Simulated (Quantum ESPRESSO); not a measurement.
# Fixed-spin-moment curve of MnSb

How stiff is the total moment of MnSb, and does E(M) have further minima?

Program: Quantum ESPRESSO 7.5. Level of theory: PBE; plane waves with GBRV 1.5 PBE potentials, no spin-orbit coupling. Results are calculated unless marked as measured.

### Step 1. Set-up

The structure is hexagonal, space group P6_3/mmc (No. 194). Conventional cell: a = 4.128 Å, b = 4.128 Å, c = 5.789 Å, α = 90.00°, β = 90.00°, γ = 120.00°. Nearest to Mn lie 6 Sb at 2.79 Å and 2 Mn at 2.89 Å. Sb has 6 Mn at 2.79 Å nearest. Farther neighbours are not listed.

The lattice constants were typed from memory of published values and not checked against a source.

### Step 2. The free run

Input file pw.in:

```
&CONTROL
  calculation = 'scf'
  prefix = 'pwscf'
  outdir = './tmp'
  pseudo_dir = './pseudo'
  disk_io = 'nowf'
/
&SYSTEM
  ibrav = 0
  celldm(1) = 8
  nat = 4
  ntyp = 2
  ecutwfc = 40
  ecutrho = 280
  nbnd = 43
  occupations = 'smearing'
  smearing = 'fd'
  degauss = 0.00367493
  nspin = 2
  starting_magnetization(1) = 0.2333
  starting_magnetization(2) = 0
/
&ELECTRONS
  conv_thr = 8d-09
  electron_maxstep = 150
  mixing_beta = 0.3
/
ATOMIC_SPECIES
Mn     54.9380 mn_pbe_v1.5.uspp.F.UPF
Sb    121.7600 sb_pbe_v1.4.uspp.F.UPF
CELL_PARAMETERS alat
   0.9750986803069    0.0000000000000    0.0000000000000
  -0.4875493401534    0.8444602598012    0.0000000000000
   0.0000000000000    0.0000000000000    1.3674530669323
ATOMIC_POSITIONS crystal
Mn      0.0000000000    0.0000000000    0.0000000000
Mn      0.0000000000    0.0000000000    0.5000000000
Sb      0.3333333300    0.6666666700    0.2500000000
Sb      0.6666666700    0.3333333300    0.7500000000
K_POINTS automatic
8 8 8 0 0 0
```

Started as:

```bash
$ OMP_NUM_THREADS=1 mpirun -n 4 pw.x -nk 4 -in pw.in > pw.out
```

Output:

```text
Program PWSCF v.7.5 starts

     Message from routine setup:
     using ibrav=0 with symmetry is DISCOURAGED, use correct ibrav instead

     K-points division:     npool     =       4
     Subspace diagonalization in iterative solution of the eigenvalue problem:

     G-vector sticks info
     --------------------
     sticks:   dense  smooth     PW     G-vecs:    dense   smooth      PW
     Sum        1159     673    199                45629    19665    3211

     Using Slab Decomposition

     bravais-lattice index     =            0
     lattice parameter (alat)  =       8.0000  a.u.
     unit-cell volume          =     576.5144 (a.u.)^3
     number of atoms/cell      =            4
     number of atomic types    =            2
     number of electrons       =        60.00
     number of Kohn-Sham states=           43
     kinetic-energy cutoff     =      40.0000  Ry
     charge density cutoff     =     280.0000  Ry
     scf convergence threshold =      8.0E-09
     mixing beta               =       0.3000
     number of iterations used =            8  plain     mixing
     Exchange-correlation=  SLA  PW   PBX  PBC
                           (   1   4   3   4   0   0   0)

     celldm(1)=   8.000000  celldm(2)=   0.000000  celldm(3)=   0.000000
     celldm(4)=   0.000000  celldm(5)=   0.000000  celldm(6)=   0.000000

     crystal axes: (cart. coord. in units of alat)
               a(1) = (   0.975099   0.000000   0.000000 )
               a(2) = (  -0.487549   0.844460   0.000000 )
               a(3) = (   0.000000   0.000000   1.367453 )

     reciprocal axes: (cart. coord. in units 2 pi/alat)
               b(1) = (  1.025537  0.592094 -0.000000 )
               b(2) = (  0.000000  1.184188  0.000000 )
               b(3) = (  0.000000 -0.000000  0.731287 )

     PseudoPot. # 1 for Mn read from file:
     mn_pbe_v1.5.uspp.F.UPF
     Pseudo is Ultrasoft + core correction, Zval = 15.0
     Generated by new atomic code, or converted to UPF format
     Using radial grid of  859 points,  6 beta functions with:
                l(1) =   0
                l(2) =   0
                l(3) =   1
                l(4) =   1
                l(5) =   2
                l(6) =   2
     Q(r) pseudized with  8 coefficients,  rinner =    0.950   0.950   0.950
                                                       0.950   0.950

     PseudoPot. # 2 for Sb read from file:
     sb_pbe_v1.4.uspp.F.UPF
     Pseudo is Ultrasoft + core correction, Zval = 15.0
     Generated by new atomic code, or converted to UPF format
     Using radial grid of  891 points,  6 beta functions with:
                l(1) =   0
                l(2) =   0
                l(3) =   1
                l(4) =   1
                l(5) =   2
                l(6) =   2
     Q(r) pseudized with  8 coefficients,  rinner =    1.350   1.350   1.350
                                                       1.350   1.350

     atomic species   valence    mass     pseudopotential
     Mn               15.00    54.93800     Mn( 1.00)
     Sb               15.00   121.76000     Sb( 1.00)

     Starting magnetic structure
     atomic species   magnetization
     Mn              0.233
     Sb              0.000

     24 Sym. Ops., with inversion, found (12 have fractional translation)

   Cartesian axes

     site n.     atom                  positions (alat units)
         1        Mn     tau(   1) = (   0.0000000   0.0000000   0.0000000  )
         2        Mn     tau(   2) = (   0.0000000   0.0000000   0.6837265  )
         3        Sb     tau(   3) = (  -0.0000000   0.5629735   0.3418633  )
         4        Sb     tau(   4) = (   0.4875493   0.2814868   1.0255898  )

     number of k points=    50  Fermi-Dirac smearing, width (Ry)=  0.0037
                       cart. coord. in units 2pi/alat
        k(    1) = (   0.0000000   0.0000000   0.0000000), wk =   0.0019531
        k(    2) = (   0.0000000   0.0000000   0.0914108), wk =   0.0039062
        k(    3) = (   0.0000000   0.0000000   0.1828216), wk =   0.0039062
        k(    4) = (   0.0000000   0.0000000   0.2742324), wk =   0.0039062
        k(    5) = (   0.0000000   0.0000000  -0.3656433), wk =   0.0019531
        [... 45 further k-points ...]

     Dense  grid:    45629 G-vectors     FFT dimensions: (  45,  45,  60)

     Smooth grid:    19665 G-vectors     FFT dimensions: (  32,  32,  48)

     Check: negative core charge=   -0.000030
     Generating pointlists ...
     new r_m :   0.2717 (alat units)  2.1735 (a.u.) for type    1
     new r_m :   0.2717 (alat units)  2.1735 (a.u.) for type    2

     Initial potential from superposition of free atoms

     starting charge      56.9998, renormalised to      60.0000
     Starting wfcs are   44 randomized atomic wfcs

     Self-consistent Calculation

     iteration #  1     ecut=    40.00 Ry     beta= 0.30
     Davidson diagonalization with overlap
     ethr =  1.00E-02,  avg # of iterations =  6.0

     total energy              =    -789.33187327 Ry
     estimated scf accuracy    <      11.27413580 Ry

     total magnetization       =     4.17 Bohr mag/cell
     absolute magnetization    =     4.47 Bohr mag/cell

     iteration #  2     ecut=    40.00 Ry     beta= 0.30
     Davidson diagonalization with overlap
     ethr =  1.00E-02,  avg # of iterations =  3.2

     total energy              =    -790.16891529 Ry
     estimated scf accuracy    <      16.52043543 Ry

     total magnetization       =     1.81 Bohr mag/cell
     absolute magnetization    =     2.38 Bohr mag/cell

     iteration #  3     ecut=    40.00 Ry     beta= 0.30
     Davidson diagonalization with overlap
     ethr =  1.00E-02,  avg # of iterations =  2.0

     total energy              =    -792.22379081 Ry
     estimated scf accuracy    <       0.67154329 Ry

     total magnetization       =     6.03 Bohr mag/cell
     absolute magnetization    =     6.53 Bohr mag/cell

     [... further iterations left out ...]

     iteration # 11     ecut=    40.00 Ry     beta= 0.30
     Davidson diagonalization with overlap
     ethr =  1.17E-09,  avg # of iterations =  3.3

     negative rho (up, down):  0.000E+00 1.219E-04

     total energy              =    -792.32351706 Ry
     estimated scf accuracy    <       0.00000230 Ry

     total magnetization       =     6.71 Bohr mag/cell
     absolute magnetization    =     7.60 Bohr mag/cell

     iteration # 12     ecut=    40.00 Ry     beta= 0.30
     Davidson diagonalization with overlap
     ethr =  1.17E-09,  avg # of iterations =  2.7

     negative rho (up, down):  0.000E+00 1.215E-04

     total energy              =    -792.32351770 Ry
     estimated scf accuracy    <       0.00000006 Ry

     total magnetization       =     6.71 Bohr mag/cell
     absolute magnetization    =     7.60 Bohr mag/cell

     iteration # 13     ecut=    40.00 Ry     beta= 0.30
     Davidson diagonalization with overlap
     ethr =  9.89E-11,  avg # of iterations =  2.1

     negative rho (up, down):  0.000E+00 1.222E-04

     total energy              =    -792.32351776 Ry
     estimated scf accuracy    <       0.00000002 Ry

     total magnetization       =     6.71 Bohr mag/cell
     absolute magnetization    =     7.60 Bohr mag/cell

     iteration # 14     ecut=    40.00 Ry     beta= 0.30
     Davidson diagonalization with overlap
     ethr =  4.05E-11,  avg # of iterations =  2.1

     negative rho (up, down):  0.000E+00 1.221E-04

     Magnetic moment per site  (integrated on atomic sphere of radius R)
     atom   1 (R=0.272)  charge= 13.7081  magn=  3.4380
     atom   2 (R=0.272)  charge= 13.7081  magn=  3.4380
     atom   3 (R=0.272)  charge= 12.4635  magn= -0.1268
     atom   4 (R=0.272)  charge= 12.4635  magn= -0.1268

     End of self-consistent calculation

     Number of k-points >= 100: set verbosity='high' to print the bands.

     the Fermi energy is    12.2962 ev

!    total energy              =    -792.32351780 Ry
     estimated scf accuracy    <          9.6E-10 Ry
     smearing contrib. (-TS)   =      -0.00130347 Ry
     internal energy E=F+TS    =    -792.32221433 Ry

     The total energy is F=E-TS. E is the sum of the following terms:
     one-electron contribution =    -396.36766210 Ry
     hartree contribution      =     227.91969759 Ry
     xc contribution           =    -141.48563718 Ry
     ewald contribution        =    -482.38861264 Ry

     total magnetization       =     6.71 Bohr mag/cell
     absolute magnetization    =     7.60 Bohr mag/cell

     convergence has been achieved in  14 iterations

=------------------------------------------------------------------------------=
   JOB DONE.
=------------------------------------------------------------------------------=
```

The job ended after 48 s (4 MPI ranks of AMD EPYC 7B13 (Zen 3), shared host; peak memory 0.61 GiB).

Spin moment in the atom's sphere by atom:

| atom | spin moment in the atom's sphere (μB) |
| --- | --- |
| Mn1 | 3.44 |
| Mn2 | 3.44 |
| Sb3 | -0.13 |
| Sb4 | -0.13 |

Read from the output:

- smearing term TS: 0.01773 eV
- magnetization: 6.705 μB
- absolute magnetization: 7.601 μB
- final state: ferromagnetic

### Step 3. Moment fixed at 0 μB

The two spin channels are filled to separate Fermi energies, so that the total moment meets the target. Half of the up one less the down one is the slope dE/dM.

Edit pw.in of step 2 so:

```diff
@@ -14,3 +14,3 @@
   ecutrho = 280
-  nbnd = 43
+  nbnd = 44
   occupations = 'smearing'
@@ -19,4 +19,5 @@
   nspin = 2
-  starting_magnetization(1) = 0.2333
+  starting_magnetization(1) = 0.0117
   starting_magnetization(2) = 0
+  tot_magnetization = 0
 /
```

Output:

```text
     [... lines left out ...]
Program PWSCF v.7.5 starts
     [... lines left out ...]
     number of atoms/cell      =            4
     [... lines left out ...]
     number of electrons       =        60.00 (up:  30.00, down:  30.00)
     number of Kohn-Sham states=           44
     kinetic-energy cutoff     =      40.0000  Ry
     charge density cutoff     =     280.0000  Ry
     scf convergence threshold =      8.0E-09
     [... lines left out ...]
     24 Sym. Ops., with inversion, found (12 have fractional translation)
     [... lines left out ...]
     number of k points=    50  Fermi-Dirac smearing, width (Ry)=  0.0037
     [... lines left out ...]
     iteration # 19     ecut=    40.00 Ry     beta= 0.30
     [... lines left out ...]
     Magnetic moment per site  (integrated on atomic sphere of radius R)
     atom   1 (R=0.272)  charge= 13.7716  magn=  0.0002
     atom   2 (R=0.272)  charge= 13.7716  magn=  0.0002
     atom   3 (R=0.272)  charge= 12.3921  magn= -0.0001
     atom   4 (R=0.272)  charge= 12.3921  magn= -0.0001
     [... lines left out ...]
     the spin up/dw Fermi energies are    11.7758   11.7755 ev
!    total energy              =    -792.17507941 Ry
     estimated scf accuracy    <          4.4E-09 Ry
     smearing contrib. (-TS)   =      -0.00691837 Ry
     [... lines left out ...]
     total magnetization       =     0.00 Bohr mag/cell
     absolute magnetization    =     0.00 Bohr mag/cell
     convergence has been achieved in  19 iterations
```

The job ended after 63 s (4 MPI ranks; peak memory 0.62 GiB).

This step gave:

- magnetization: 0 μB
- absolute magnetization: 0 μB
- half the difference of the two Fermi energies: 0.2 meV
- largest moment: 0 μB

### Step 4. Moment fixed at 0.823 μB

Edit pw.in of step 3 so:

```diff
@@ -19,5 +19,5 @@
   nspin = 2
-  starting_magnetization(1) = 0.0117
+  starting_magnetization(1) = 0.0274
   starting_magnetization(2) = 0
-  tot_magnetization = 0
+  tot_magnetization = 0.823
 /
```

Output:

```text
     [... lines left out ...]
Program PWSCF v.7.5 starts
     [... lines left out ...]
     number of atoms/cell      =            4
     [... lines left out ...]
     number of electrons       =        60.00 (up:  30.41, down:  29.59)
     number of Kohn-Sham states=           44
     kinetic-energy cutoff     =      40.0000  Ry
     charge density cutoff     =     280.0000  Ry
     scf convergence threshold =      8.0E-09
     [... lines left out ...]
     24 Sym. Ops., with inversion, found (12 have fractional translation)
     [... lines left out ...]
     number of k points=    50  Fermi-Dirac smearing, width (Ry)=  0.0037
     [... lines left out ...]
     iteration # 24     ecut=    40.00 Ry     beta= 0.30
     [... lines left out ...]
     Magnetic moment per site  (integrated on atomic sphere of radius R)
     atom   1 (R=0.272)  charge= 13.7718  magn=  0.5099
     atom   2 (R=0.272)  charge= 13.7718  magn=  0.5099
     atom   3 (R=0.272)  charge= 12.3954  magn= -0.0481
     atom   4 (R=0.272)  charge= 12.3954  magn= -0.0481
     [... lines left out ...]
     the spin up/dw Fermi energies are    11.6024   11.9524 ev
!    total energy              =    -792.18172773 Ry
     estimated scf accuracy    <          4.2E-09 Ry
     smearing contrib. (-TS)   =      -0.00588109 Ry
     [... lines left out ...]
     total magnetization       =     0.82 Bohr mag/cell
     absolute magnetization    =     1.43 Bohr mag/cell
     convergence has been achieved in  24 iterations
```

Run time: 81 s. Hardware: 4 MPI ranks; peak memory 0.62 GiB; 5.4 min of CPU time.

Spin moment in the atom's sphere by atom:

| atom | spin moment in the atom's sphere (μB) |
| --- | --- |
| Mn1 | 0.510 |
| Mn2 | 0.510 |
| Sb3 | -0.048 |
| Sb4 | -0.048 |

Read from the output:

```
magnetization                                 : 0.823 μB
absolute magnetization                        : 1.429 μB
half the difference of the two Fermi energies : -175 meV
```

### Step 5. Moment fixed at 1.646 μB

Edit pw.in of step 4 so:

```diff
@@ -14,3 +14,3 @@
   ecutrho = 280
-  nbnd = 44
+  nbnd = 45
   occupations = 'smearing'
@@ -19,5 +19,5 @@
   nspin = 2
-  starting_magnetization(1) = 0.0274
+  starting_magnetization(1) = 0.0549
   starting_magnetization(2) = 0
-  tot_magnetization = 0.823
+  tot_magnetization = 1.646
 /
```

Output:

```text
     [... lines left out ...]
Program PWSCF v.7.5 starts
     [... lines left out ...]
     number of atoms/cell      =            4
     [... lines left out ...]
     number of electrons       =        60.00 (up:  30.82, down:  29.18)
     number of Kohn-Sham states=           45
     kinetic-energy cutoff     =      40.0000  Ry
     charge density cutoff     =     280.0000  Ry
     scf convergence threshold =      8.0E-09
     [... lines left out ...]
     24 Sym. Ops., with inversion, found (12 have fractional translation)
     [... lines left out ...]
     number of k points=    50  Fermi-Dirac smearing, width (Ry)=  0.0037
     [... lines left out ...]
     iteration # 20     ecut=    40.00 Ry     beta= 0.30
     [... lines left out ...]
     Magnetic moment per site  (integrated on atomic sphere of radius R)
     atom   1 (R=0.272)  charge= 13.7709  magn=  0.9863
     atom   2 (R=0.272)  charge= 13.7709  magn=  0.9863
     atom   3 (R=0.272)  charge= 12.3985  magn= -0.0882
     atom   4 (R=0.272)  charge= 12.3985  magn= -0.0882
     [... lines left out ...]
     the spin up/dw Fermi energies are    11.5160   12.1379 ev
!    total energy              =    -792.19682873 Ry
     estimated scf accuracy    <          6.7E-09 Ry
     smearing contrib. (-TS)   =      -0.00554350 Ry
     [... lines left out ...]
     total magnetization       =     1.65 Bohr mag/cell
     absolute magnetization    =     2.39 Bohr mag/cell
     convergence has been achieved in  20 iterations
```

It took 69 s on 4 MPI ranks; peak memory 0.62 GiB.

Numbers from this step:

* magnetization: 1.646 μB
* absolute magnetization: 2.386 μB
* half the difference of the two Fermi energies: -311 meV
* largest moment: 0.9863 μB

### Step 6. The curve

The runs not shown differ in the target, the start and the number of states alone. The point at 6.71 μB is the free run, entered with slope zero.

Table of energy over the lowest by total spin moment:

| total spin moment (μB a cell) | energy over the lowest (meV a cell) |
| --- | --- |
| 0.00 | 2020 |
| 0.82 | 1929 |
| 1.65 | 1724 |
| 2.47 | 1432 |
| 3.29 | 1090 |
| 4.12 | 739 |
| 4.94 | 418 |
| 5.76 | 143 |
| 6.58 | 2.75 |
| 6.71 | 0 |
| 7.41 | 91.3 |
| 8.23 | 484 |
| 9.05 | 1212 |

The dE/dM by total spin moment:

| total spin moment (μB a cell) | dE/dM (meV/μB) |
| --- | --- |
| 0.00 | 0.169 |
| 0.82 | -175 |
| 1.65 | -311 |
| 2.47 | -389 |
| 3.29 | -434 |
| 4.12 | -412 |
| 4.94 | -371 |
| 5.76 | -278 |
| 6.58 | -45.2 |
| 6.71 | 0 |
| 7.41 | 271 |
| 8.23 | 687 |
| 9.05 | 1050 |

The largest site moment by total spin moment:

| total spin moment (μB a cell) | largest site moment (μB) |
| --- | --- |
| 0.00 | 1.8e-4 |
| 0.82 | 0.510 |
| 1.65 | 0.986 |
| 2.47 | 1.46 |
| 3.29 | 1.92 |
| 4.12 | 2.33 |
| 4.94 | 2.72 |
| 5.76 | 3.09 |
| 6.58 | 3.40 |
| 6.71 | 3.44 |
| 7.41 | 3.66 |
| 8.23 | 3.88 |
| 9.05 | 4.05 |

### Step 7. Results

```yaml
moment_of_the_free_run: 6.71 μB a cell
energy_at_zero_total_moment: 2020 meV a cell over the lowest
delta_e_delta_m2_from_the_lowest_point_to_7p41_and_to_5p76_mu_b: 186 and 161 meV/μB²
```

At zero total moment the site moments vanish, so the 2020 meV a cell is the energy of forming them. The points show one minimum alone. All runs start parallel; opposed orders may lie lower.

[Logs and program files are shortened in this print: banners, set-up blocks, solver, clock and traceback lines can be left out without a mark of their own.]

[Logs are printed without paths, hosts, clocks, repeated set-up lines and the standing remarks that a program may print on its own settings, such as how far it seeks lower states.]

[Hosts, paths, dates, database ids (printed as entryN), source tags and the programs' standing remarks are cut or masked in the printed files.]

[Where a cell is said to come from a database of computed structures, the database is the Materials Project.]
